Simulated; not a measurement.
# Static equation of state of random alloy of the diamond Ge-Sn line, x = 0.1562 (64 atoms)

The cell holds 64 atoms: 54 Ge and 10 Sn. Cell: a = 11.962 Å, b = 11.976 Å, c = 11.874 Å, α = 89.8°, β = 89.9°, γ = 88.2°. It derives from Ge (diamond Ge-Sn) and Sn, repeated 2×2×2. The starting structure: Diamond Ge-Sn: 64 atoms, 10 of 64 Ge sites given to Sn at random, cell and internal coordinates interpolated linearly between the end members (Vegard's rule); not relaxed, displaced by a Gaussian of 0.02 Å. Lattice constants are starting values near those of PBE.

Calculated with an electronic-structure code: Kohn-Sham DFT, PBE, PAW (set soft_2), plane waves; cutoff 420 eV, Γ point, fermi-dirac smearing of 0.05 eV. Cell and atoms were relaxed first, to V0 = 26.567 Å³ an atom at a residual P0 = 0.001 GPa. The cell was then scaled evenly, and the atoms were relaxed at each volume.

| volume (Å³/atom) | pressure (GPa) |
| --- | --- |
| 23.910 | 6.457 |
| 24.973 | ? |
| 25.770 | 1.584 |
| 27.364 | -1.350 |
| 28.161 | -2.537 |

**Question.** Fit the third-order Birch–Murnaghan equation to the rows given and interpolate to the withheld row.

**Working.**

Take the Eulerian strain f = ½[(V0/V)^(2/3) − 1] and the normalised pressure F = (P − P0) / [3f(1 + 2f)^(5/2)]. The third-order Birch–Murnaghan equation is then the line F = B0 + (3/2)B0(B′ − 4) f, so u = f and v = F.

| u = f | v = F (GPa) |
| --- | --- |
| 0.0363831 | 49.6279 |
| 0.0102572 | 48.9200 |
| -0.00975636 | 48.4665 |
| -0.0190506 | 48.9264 |

With n = 4: mean u = 0.00445834, mean v = 48.9852, Σ(u − ū)² = 0.0018075, Σ(u − ū)(v − v̄) = 0.028895. Slope b = 0.028895 / 0.0018075 = 15.986; intercept a = v̄ − b ū = 48.914.

So B0 = a = 48.9 GPa and B′ = 4 + 2b/(3a) = 4.22. At the withheld volume f = 0.02106, F = a + b f = 49.25 GPa, and P = P0 + 3f(1 + 2f)^(5/2) F.

Prediction at 24.973: 3.450 GPa. The run gave 3.450 GPa, so the fit is low by 3.2e-4 GPa (0.0093 % of the value).

B′ = 4.2 lies in the range of 3 to 6 that is common for dense crystals. Among the rows given, the largest miss of the fit is at 23.910, by 0.017 GPa (0.19 % of the range of the table).

Limits: Static cells at zero temperature; the cell shape is held. The program notes that the SCF threshold of these relaxations is loose for the stress. Only the Γ point is sampled, in a cell whose shortest periodic width is 12 Å, which is coarse for a cell with partly filled levels.

Wall times in the study that this comes from, which may hold more runs than are used here (PBE, Sn5Ge27, 64 atoms, k-mesh 1×1×1, cutoff 420 eV), all on 4 threads of Arm Neoverse V1, shared host:

| run | runs | wall time |
| --- | --- | --- |
| SCF and DOS | 1 | 44 s |
| relaxation of atoms | 5 | 64 to 96 s each |

[Hosts, paths, dates, database ids (printed as entryN), source tags and the programs' standing remarks are cut or masked in the printed files.]
